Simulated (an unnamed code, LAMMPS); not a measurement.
# Glassy 75SiO2-21Na2O-4CoO (mol %) (71 atoms): cost and accuracy of settings, part 3 of 4

One fixed geometry of glassy 75SiO2-21Na2O-4CoO (mol %) (71 atoms) is solved on a ladder of settings. A setting counts as converged where the r.m.s. difference of forces stays under 1 % of the r.m.s. force.

unnamed code; Kohn-Sham DFT, PBE, PAW (set soft_2), plane waves.

The cell: 18 Si, 10 Na, 1 Co and 42 O. The quench rate of 30 K/ps is orders of magnitude faster than experiment. The network of bonds at the start is that of the classical potential that made the cell. Without a Hubbard term or exact exchange, open shells on Co are likely too delocalised.

So far. Step 7 (Cutoff 250 eV): Forces differ from the reference by 140 meV/Å r.m.s., 9.5 % of their size, far over a tolerance of 1 %; the energy by +1219 meV/atom, the pressure by +1.6 GPa and the gap by -0.033 eV. The setting is coarser than the default on purpose. Step 8 (Functional BLYP): Forces differ from the reference by 36 meV/Å r.m.s., 2.4 % of their size; the pressure by +1.2 GPa and the gap by +0.024 eV.

### 9. Γ point alone

Dropping to Γ tests how far the cell itself samples the zone.

This step: Kohn-Sham DFT, PBE, PAW (set soft_2), plane waves (unnamed code).

input.yaml reads:

```yaml
crystal:
  lattice:
    - [9.92505, 0.0, 0.0]
    - [0.0, 9.92505, 0.0]
    - [0.0, 0.0, 9.92505]
  atoms:
    [... the 71 atom lines of step 3 ...]
magnetization:
  spin_polarized: true
kpoints:
  mp_grid: { grid: [1, 1, 1] }
hamiltonian:
  xc: pbe
scf:
  occupations: { method: gaussian, width: 0.025 }
output:
  forces: true
  stress: true
  populations: true
  dos:
    method: { smearing: { sigma: 0.1 } }
    de: 0.1
    projected: { site_lists: { Co: [Co], Na: [Na], O: [O], Si: [Si] } }
  eigenvalues: true
```

Command:

```
dft run input.yaml --threads 8 --pin off --max-ram 15872MiB --backend cpu --events-out ev --progress --plain --runs-dir out
```

Numbers of over 12 decimals in the logs are rounded to 6 here.

Log:

```text
[...]
Crystal: 71 atoms, lattice volume = 977.683 Å³
Basis set: ecut = 420 eV, 19213 PW (Γ), exchange–correlation on 144×144×144 points (8 copies of the dense FFT grid, shifted against one another)
Bands: 288, of which v1, the nominal top of the filled ones, is band 216 counted from 1 (215 counted from 0)
Symmetry: 1 space group operations
[...]
k-points: 1
[...]
Starting moments: Σ|m| = 3 μB on 1 of 71 sites
[...]
SCF iter   1: F=—  HF=-55369.904305 eV  |F-HF|=—  |Δ(HF+E_count)|=         —  Δρ=7.94e-2 (↑7.94e-2 ↓5.57e-2)  dr2=1.65e2  dr2_m=3.91e0  M=-1.737 μB ∫|m|=2.031 μB  β_m=0.30  ethr=3.10e-3  ⟨swp⟩=6.0  Hψ=2462  notcnv=0  defer=35
[...]
SCF iter  16: F=-55333.072434 eV  HF=-55333.072434 eV  |F-HF|=1.91e-9  |Δ(HF+E_count)|=   1.81e-9  Δρ=9.92e-7 (↑9.92e-7 ↓3.78e-7)  dr2=6.63e-9  dr2_m=1.92e-9  M=-3.000 μB ∫|m|=3.069 μB  ethr=2.32e-11  ⟨swp⟩=13.0  Hψ=3302  notcnv=0
SCF 1 converged in 16 iterations: F = -55333.072434 eV  dr2 = 6.63e-9
[...]
SCF converged after 16 iterations
Magnetization: -3.0000 μB (214.0000 up, 217.0000 down)
Absolute magnetization: 3.0671 μB (∫|ρ↑−ρ↓|, with the PAW one-centre terms)
[...]
Per-site moments (μB) at R_I (Å): [(-2.018587436366868e-5, 0.648040), (-2.9973224878660384e-5, 0.636242), (-0.00144229, 0.628572), (-2.870809371482769e-5, 0.639454), (-3.492092421811336e-6, 0.641951), [...]
Free energy (F): -55333.072434 eV
[...]
Internal energy: -55333.072434 eV  (E = F + TS)
E sigma→0 (E₀):  -55333.072434 eV
Fermi energy:    4.970175 eV
[...]
--- Forces (eV/Å), atoms counted from 1 ---
  atom   1  Si    -0.17055181     0.51528307     1.68633996
  atom   2  Si    -1.93433908    -0.03285157     2.53374901
  atom   3  Si    -3.29376970    -1.94285257     0.57285960
  atom   4  Si    -1.02261481     0.82739740     1.00959148
  atom   5  Si    -1.55319625     2.27943532     0.04319069
  atom   6  Si     1.36943865    -0.41022929     2.44197323
  atom   7  Si     2.92368582     1.49092509     0.66138177
  atom   8  Si    -1.93148946     2.01310675    -1.37429063
  atom   9  Si    -0.08796104    -1.45856405    -1.00921889
  atom  10  Si    -2.21104723     2.36963847     0.08338978
  atom  11  Si    -0.35661214    -2.08328877    -4.12835522
  atom  12  Si    -1.40372630    -0.99853944     0.36183099
  atom  13  Si     3.44592140    -0.32638135    -0.14669127
  atom  14  Si     2.90622789    -0.55611814    -1.19783260
[...]
atom  70  O     -0.31742477    -1.97028696    -1.54341809
  atom  71  O     -0.96620329     0.02771164     0.11487078
  max |Σ_I F_I| component: 1.86e-5 eV/Å
--- Stress (GPa, compression-positive) ---
        8.075231       0.890472       0.697401
        0.890455       7.145508       0.140343
        0.697417       0.140362       5.601953
  P = ⅓ Tr σ = 6.9409 GPa (69.409 kbar)
--- Band table (eV) ---
[...]
--- Löwdin populations: 71 sites ---
  site symbol       q [e]    m [muB]
     0     Si      2.2247    -0.0000
     1     Si      2.2254     0.0000
     2     Si      2.3401    -0.0019
[...]
70      O      6.8309    -0.0030
  spilling = 0.010446 (of n_electrons = 431.000000)
```

It took 15 s on 8 threads of Arm Neoverse V2, shared host; peak memory 1.9 GiB; 1.8 min of CPU time.

Forces differ from the reference by 5.9 meV/Å r.m.s., 0.40 % of their size, within a tolerance of 1 %; the energy by +1.2 meV/atom. The setting is coarser than the default on purpose.

### 10. Functional PBEsol

PBEsol restores the gradient expansion of exchange for slowly varying densities and usually gives shorter bonds in solids than PBE.

This step: Kohn-Sham DFT, PBEsol, PAW (set soft_2), plane waves (unnamed code).

input.yaml: that of step 9 with these lines changed.

```diff
@@ -10,5 +10,5 @@
 kpoints:
-  mp_grid: { grid: [1, 1, 1] }
+  mp_grid: { grid: [2, 2, 2] }
 hamiltonian:
-  xc: pbe
+  xc: pbesol
 scf:
```

Log:

```text
[...]
Crystal: 71 atoms, lattice volume = 977.683 Å³
Basis set: ecut = 420 eV, 19213 PW (Γ), exchange–correlation on 144×144×144 points (8 copies of the dense FFT grid, shifted against one another)
Bands: 288, of which v1, the nominal top of the filled ones, is band 216 counted from 1 (215 counted from 0)
Symmetry: 1 space group operations
[...]
k-points: 8
[...]
Starting moments: Σ|m| = 3 μB on 1 of 71 sites
[...]
SCF iter   1: F=—  HF=-54693.940147 eV  |F-HF|=—  |Δ(HF+E_count)|=         —  Δρ=7.73e-2 (↑7.73e-2 ↓5.20e-2)  dr2=1.53e2  dr2_m=4.08e0  M=-1.791 μB ∫|m|=1.903 μB  β_m=0.30  ethr=3.10e-3  ⟨swp⟩=6.0  Hψ=19662  notcnv=0  defer=398
[...]
SCF iter   4: F=—  HF=-54661.175935 eV  |F-HF|=—  |Δ(HF+E_count)|=    3.62e0  Δρ=1.05e-2 (↑1.05e-2 ↓7.25e-3)  dr2=3.39e0  dr2_m=9.60e-2  M=-3.000 μB ∫|m|=3.100 μB  β_m=0.58  ethr=3.10e-3  ⟨swp⟩=2.8  Hψ=6492  notcnv=0  defer=1067
[...]
SCF iter  15: F=—  HF=-54660.665739 eV  |F-HF|=—  |Δ(HF+E_count)|=   5.23e-7  Δρ=2.05e-6 (↑2.05e-6 ↓1.99e-6)  dr2=1.26e-7  dr2_m=8.62e-10  M=-3.000 μB ∫|m|=3.068 μB  β_m=0.69  ethr=9.67e-11  ⟨swp⟩=2.0  Hψ=8056  notcnv=0  defer=1071
SCF iter  16: F=-54660.665739 eV  HF=-54660.665739 eV  |F-HF|=8.00e-9  |Δ(HF+E_count)|=   4.93e-8  Δρ=5.26e-7 (↑5.26e-7 ↓4.14e-7)  dr2=1.04e-8  dr2_m=4.41e-10  M=-3.000 μB ∫|m|=3.068 μB  ethr=2.32e-11  ⟨swp⟩=13.8  Hψ=26916  notcnv=0
SCF 1 converged in 16 iterations: F = -54660.665739 eV  dr2 = 1.04e-8
[...]
SCF converged after 16 iterations
Magnetization: -3.0000 μB (214.0000 up, 217.0000 down)
Absolute magnetization: 3.0668 μB (∫|ρ↑−ρ↓|, with the PAW one-centre terms)
[...]
Per-site moments (μB) at R_I (Å): [(-2.0073392421287382e-5, 0.648040), (-6.021267245888605e-5, 0.636242), (-0.00148078, 0.628572), (-2.7883382018762714e-5, 0.639454), (-3.681799986282927e-6, 0.641951), [...]
Free energy (F): -54660.665739 eV
[...]
Internal energy: -54660.665739 eV  (E = F + TS)
E sigma→0 (E₀):  -54660.665739 eV
Fermi energy:    4.866336 eV
[...]
Σ components = -54660.665739   (vs F -54660.665739, Δ=0.00e0)
--- Forces (eV/Å), atoms counted from 1 ---
  atom   1  Si    -0.16181758     0.50288017     1.72344463
  atom   2  Si    -1.94493545    -0.02144495     2.50441704
  atom   3  Si    -3.29280510    -1.95020793     0.58018421
  atom   4  Si    -0.99271229     0.82089409     1.04619295
[...]
atom  71  O     -0.87859446     0.06982862     0.12122197
  max |Σ_I F_I| component: 5.74e-5 eV/Å
--- Stress (GPa, compression-positive) ---
        5.561328       0.851589       0.746533
        0.851589       4.612818       0.125604
        0.746535       0.125605       3.096463
  P = ⅓ Tr σ = 4.4235 GPa (44.235 kbar)
--- Band table (eV; the first three rows and the last of 16) ---
[...]
--- Löwdin populations: 71 sites ---
  site symbol       q [e]    m [muB]
     0     Si      2.2505     0.0000
     1     Si      2.2523    -0.0001
     2     Si      2.3661    -0.0019
[...]
70      O      6.8151    -0.0031
  spilling = 0.010650 (of n_electrons = 431.000000)
```

Elapsed: 2 min, on 8 threads; peak memory 10 GiB.

Forces differ from the reference by 60 meV/Å r.m.s., 4.1 % of their size; the pressure by -2.5 GPa and the gap by -0.25 eV.

### 11. Cost against change

Differences are against the plane-wave reference (Kohn-Sham DFT, PBE, PAW (set soft_2), plane waves), whose r.m.s. force component is 1.47 eV/Å. Energies are set beside the reference only for runs with its functional, potentials and electron count. The program adds a Pulay correction for the finite basis to its stress, so pressure follows the cutoff otherwise than in a code without one. Times are for 8 threads of Arm Neoverse V2, shared host. The reference's time includes Bader charges, ELF and grids, which some other runs skip.

```csv
run,"Δ force, r.m.s. (meV/Å)",share of r.m.s. force (%),Δ energy (meV/atom),Δ pressure (GPa),Δ gap (eV),cycles,time,host memory (GiB),moment (μB)
reference,-,-,-,-,-,16,3.4 min,10,-3.0
cutoff 200 eV,333,22.6,4707,0.787,-0.150,20,52 s,3.9,-3.0
functional LDA,168,11.4,-,-6.52,-0.642,19,2.1 min,10,-3.0
dispersion D3(BJ)+ATM,8.57,0.583,-,-1.65,0,16,2 min,10,-3.0
cutoff 250 eV,140,9.53,1219,1.59,-0.0334,20,71 s,5.2,-3.0
functional BLYP,35.9,2.44,-,1.25,0.0244,16,2 min,10,-3.0
Γ point alone,5.88,0.400,1.21,-0.0073,0.002,16,15 s,1.9,-3.0
functional PBEsol,60.4,4.11,-,-2.52,-0.249,16,2 min,10,-3.0
```

### 12. What the reference run shows

With the settings judged, the reference run is read for its physics.

Neighbours are counted within 2.12 Å (O-Si), 2.83 Å (O-Na), 2.38 Å (O-Co).

Length of the force by element and coordination:

```
element  coordination  atoms  mean length of the force (eV/Å)  spread  least   most
     Co           all      1                             1.04       0   1.04   1.04
     Na           all     10                            0.813   0.365  0.308   1.72
     Na             3      4                            0.770   0.135  0.564  0.943
     Na             4      5                            0.905   0.474  0.308   1.72
     Na             5      1                            0.523       0  0.523  0.523
      O           all     42                             2.28    1.28  0.389   6.04
      O             2     22                             2.02   0.815  0.700   4.06
      O             3     13                             2.23    1.69  0.389   6.04
      O             4      5                             3.22    1.34  0.689   4.66
      O             5      2                             3.04   0.718   2.32   3.76
     Si           all     18                             2.90   0.863   1.50   4.65
```

Löwdin charges by element and coordination (they lack the spilled electrons, 0.063 e an atom on average):

```
element  coordination  atoms  mean charge (e)  spread   least    most
     Co           all      1             1.19       0    1.19    1.19
     Na           all     10            0.805  0.0163   0.781   0.827
     Na             3      4            0.813  0.0077   0.804   0.825
     Na             4      5            0.803  0.0178   0.781   0.827
     Na             5      1            0.781       0   0.781   0.781
      O           all     42           -0.856  0.0742   -1.01  -0.779
      O             2     22           -0.806   0.012  -0.824  -0.779
      O             3     13           -0.874  0.0655  -0.968  -0.805
      O             4      5           -0.979  0.0412   -1.01  -0.898
      O             5      2           -0.974  0.0354   -1.01  -0.938
     Si           all     18             1.73  0.0534    1.62    1.78
```

Magnetic moments by element and coordination:

```
element  coordination  atoms  mean moment (μB)  spread    least     most
     Co           all      1             -2.37       0    -2.37    -2.37
     Na           all     10                 0  2.0e-4  -3.0e-4   6.0e-4
     Na             3      4                 0       0        0   1.0e-4
     Na             4      5            1.0e-4  3.0e-4  -3.0e-4   6.0e-4
     Na             5      1            1.0e-4       0   1.0e-4   1.0e-4
      O           all     42           -0.0063  0.0164  -0.0666        0
      O             2     22           -2.0e-4  4.0e-4  -0.0015        0
      O             3     13           -0.0111  0.0199  -0.0666        0
      O             4      5           -0.0105  0.0202  -0.0508        0
      O             5      2           -0.0309  0.0293  -0.0602  -0.0017
     Si           all     18           -3.0e-4  6.0e-4  -0.0019        0
```

Bader charges by element and coordination:

```csv
element,coordination,atoms,mean Bader charge (e),spread,least,most
Co,all,1,1.23,0,1.23,1.23
Na,all,10,0.878,0.0131,0.853,0.896
Na,3,4,0.885,0.0094,0.869,0.893
Na,4,5,0.875,0.0143,0.853,0.896
Na,5,1,0.868,0,0.868,0.868
O,all,42,-1.65,0.0385,-1.69,-1.54
O,2,22,-1.67,0.0085,-1.69,-1.65
O,3,13,-1.64,0.0476,-1.68,-1.54
O,4,5,-1.62,0.0404,-1.65,-1.54
O,5,2,-1.60,0.0464,-1.64,-1.55
Si,all,18,3.29,0.0158,3.25,3.31
```

Density of states as counts of states in windows of 1 eV (from the Fermi level), total and the larger projections:

```csv
from (eV),to (eV),total up,total down,O p,Si p
-10,-9,5.6,5.6,8.0,1.3
-9,-8,10.1,10.1,15.4,3.8
-8,-7,6.2,6.2,9.6,2.5
-7,-6,9.7,10.1,15.7,1.9
-6,-5,21.6,22.1,37.6,2.7
-5,-4,23.7,23.8,43.0,1.6
-4,-3,21.8,21.5,40.2,1.0
-3,-2,13.2,14.6,25.1,0.4
-2,-1,6.1,8.8,12.3,0.3
-1,0,1.9,0.0,0.2,0.0
0,1,2.0,0.0,0.2,0.0
1,2,1.1,0.1,0.1,0.0
2,3,1.5,1.5,0.2,0.1
3,4,2.4,2.6,0.4,0.4
4,5,5.5,5.4,0.9,1.9
```

Between -26 and -10 eV lie 160 more states.

The stored curve holds about 403 of the 431 electrons; the rest, give or take the few that broadening carries across the Fermi level, lie in deeper levels below its range.

The levels nearest the highest filled one (over half full), pooled over k-points and spins:

```
level less the highest filled one (eV)  occupation
                               -0.0022           1
                               -0.0018           1
                               -0.0014           1
                               -7.0e-4           1
                                     0           1
                                     0           1
                                 0.837           0
                                 0.837           0
                                 0.838           0
                                 0.838           0
                                 0.838           0
                                 0.838           0
```

Spin density in the ac plane at fractional y = 0.391, with atoms of Si and Na and O within 0.2 Å of it.

Values in units of 1e-2 e/Å³, 13 rows by 16 columns, each cell a mean:
```
 0.0  0.0  0.0  0.0  0.0  0.0  0.0  0.0  0.0  0.0  0.0 -0.1 -0.1  0.0  0.0  0.0
-0.2 -0.5 -0.4 -0.1  0.0  0.0  0.0  0.0  0.0  0.0  0.0  0.0  0.0  0.0  0.0  0.0
-0.6 -1.4 -0.9 -0.2 -0.1 -0.1  0.0  0.0  0.0  0.0  0.0  0.0  0.0  0.0  0.0  0.0
-0.1 -0.3 -0.2 -0.1  0.0  0.0  0.0  0.0  0.0  0.0  0.0  0.0  0.0  0.0  0.0  0.0
 0.0  0.0  0.0  0.0  0.0  0.0  0.0  0.0  0.0  0.0  0.0  0.0  0.0  0.0  0.0  0.0
 0.0  0.0  0.0  0.0  0.0  0.0  0.0  0.0  0.0  0.0  0.0  0.0  0.0  0.0  0.0  0.0
 0.0  0.0  0.0  0.0  0.0  0.0  0.0  0.0  0.0  0.0  0.0  0.0  0.0  0.0  0.0  0.0
 0.0  0.0  0.0  0.0  0.0  0.0  0.0  0.0  0.0  0.0  0.0  0.0  0.0  0.0  0.0  0.0
 0.0  0.0  0.0  0.0  0.0  0.0  0.0  0.0  0.0  0.0  0.0  0.0  0.0  0.0  0.0  0.0
 0.0  0.0  0.0  0.0  0.0  0.0  0.0  0.0  0.0  0.0  0.0  0.0  0.0  0.0  0.0  0.0
 0.0  0.0  0.0  0.0  0.0  0.0  0.0  0.0  0.0  0.0  0.0  0.0  0.0  0.0  0.0  0.0
 0.0  0.0  0.0  0.0  0.0  0.0  0.0  0.0  0.0  0.0  0.0  0.0  0.0  0.0  0.0  0.0
 0.0  0.0  0.0 -0.1  0.0  0.0  0.0  0.0  0.0  0.0  0.0 -0.1 -0.1  0.0  0.0  0.0
```
Columns run along a (9.9 Å), rows up along c (9.9 Å). Atoms in or near the plane, at fractional coordinates: Si at (0.49, 0.82), Si at (0.19, 0.88), Na at (0.87, 0.66), O at (0.33, 0.82), O at (0.22, 0.04), O at (0.42, 0.23).

Electrostatic potential energy in the ac plane at fractional y = 0.391, with atoms of Si and Na and O within 0.2 Å of it. With pseudopotentials it is smooth inside the atoms' cores, unlike the true potential.

Ten even steps from '_' (-43 eV) to '@' (10 eV), each cell a mean:
```
@@@@@@%%**++++##@@@@@@@@@@@@@@@@@@@@@@@@@@@@@@%%****##%%
@@@@%%++..__::**%%@@@@@@%%####%%@@@@@@@@@@@@@@%%####%%@@
@@%%##==______==****##%%++::::++##@@@@@@@@@@@@@@%%%%@@@@
@@##**++..__..==::__::++::____..**%%@@@@@@@@@@@@@@@@@@@@
@@%%%%##**++****::__::++::____..**%%@@@@@@@@@@@@@@@@@@@@
@@@@@@@@%%%%%%@@##++**%%**--::++##@@@@@@@@@@@@%%%%%%@@@@
@@@@@@@@@@@@@@@@@@@@@@@@%%##====##@@@@@@@@@@%%**==++%%@@
@@@@@@@@@@@@@@@@@@@@@@@@@@%%--::**@@@@@@@@%%##..__..**%%
@@@@@@@@@@@@@@@@@@@@@@@@@@@@**++%%@@@@@@@@%%##::__..**%%
@@@@@@@@@@@@@@@@@@@@@@@@@@@@@@@@@@@@@@@@@@@@%%**++**%%@@
@@@@@@%%%%%%@@@@@@@@@@@@@@@@@@@@@@@@@@@@@@@@@@%%%%@@@@@@
%%%%##++==**##%%@@@@@@@@@@@@@@@@@@@@@@@@@@@@@@@@@@@@@@%%
##%%++..__--**%%@@@@@@@@@@@@@@@@@@@@@@@@@@@@@@@@@@@@@@%%
@@%%++::..--##%%@@@@@@@@@@@@@@@@@@@@@@@@@@@@@@@@@@@@@@@@
@@@@##**++**%%@@@@@@@@@@@@@@%%%%##++++%%@@@@@@@@@@@@@@@@
@@@@@@##++**%%@@@@@@@@@@%%##******====%%@@@@@@@@@@@@@@@@
@@@@@@==..::**%%%%@@%%####**----++**%%@@@@@@@@@@@@@@@@@@
@@@@@@++::::++****%%++....====--++##@@@@@@@@@@@@@@@@@@@@
@@@@@@@@##**--..::**--____==######%%@@@@@@@@@@@@@@@@@@@@
@@@@@@@@%%**::__..++**==++##%%%%@@@@@@@@@@@@@@@@@@@@@@@@
@@@@@@@@%%##==--==##%%@@@@@@@@@@@@@@@@@@@@@@@@@@@@@@@@@@
@@@@@@@@%%==::==##%%@@@@@@@@@@@@@@@@@@@@@@@@@@@@@@@@@@@@
@@@@@@@@**..__::##@@@@@@@@@@@@@@@@@@@@@@@@@@@@@@%%%%%%@@
@@@@@@@@##::..--%%@@@@@@@@@@@@@@@@@@@@@@@@@@@@%%####%%%%
```
Columns run along a (9.9 Å; values clipped at the 3rd and 97th percentile), rows up along c (9.9 Å). Atoms in or near the plane, at fractional coordinates: Si at (0.49, 0.82), Si at (0.19, 0.88), Na at (0.87, 0.66), O at (0.33, 0.82), O at (0.22, 0.04), O at (0.42, 0.23).

Mean Löwdin charges: Co +1.19, Na +0.81, O -0.86, Si +1.73 e (they miss 1.0 % of the electrons, so they add up to more than the cell's charge). The cell holds a total moment of -3 μB. Mean Bader charges: Co +1.23, Na +0.88, O -1.65, Si +3.29 e.

[end of part 3 of 4]

[Logs are printed without paths, hosts, clocks, repeated set-up lines and the standing remarks that a program may print on its own settings, such as how far it seeks lower states.]

[Hosts, paths, dates, database ids (printed as entryN), source tags and the programs' standing remarks are cut or masked in the printed files.]
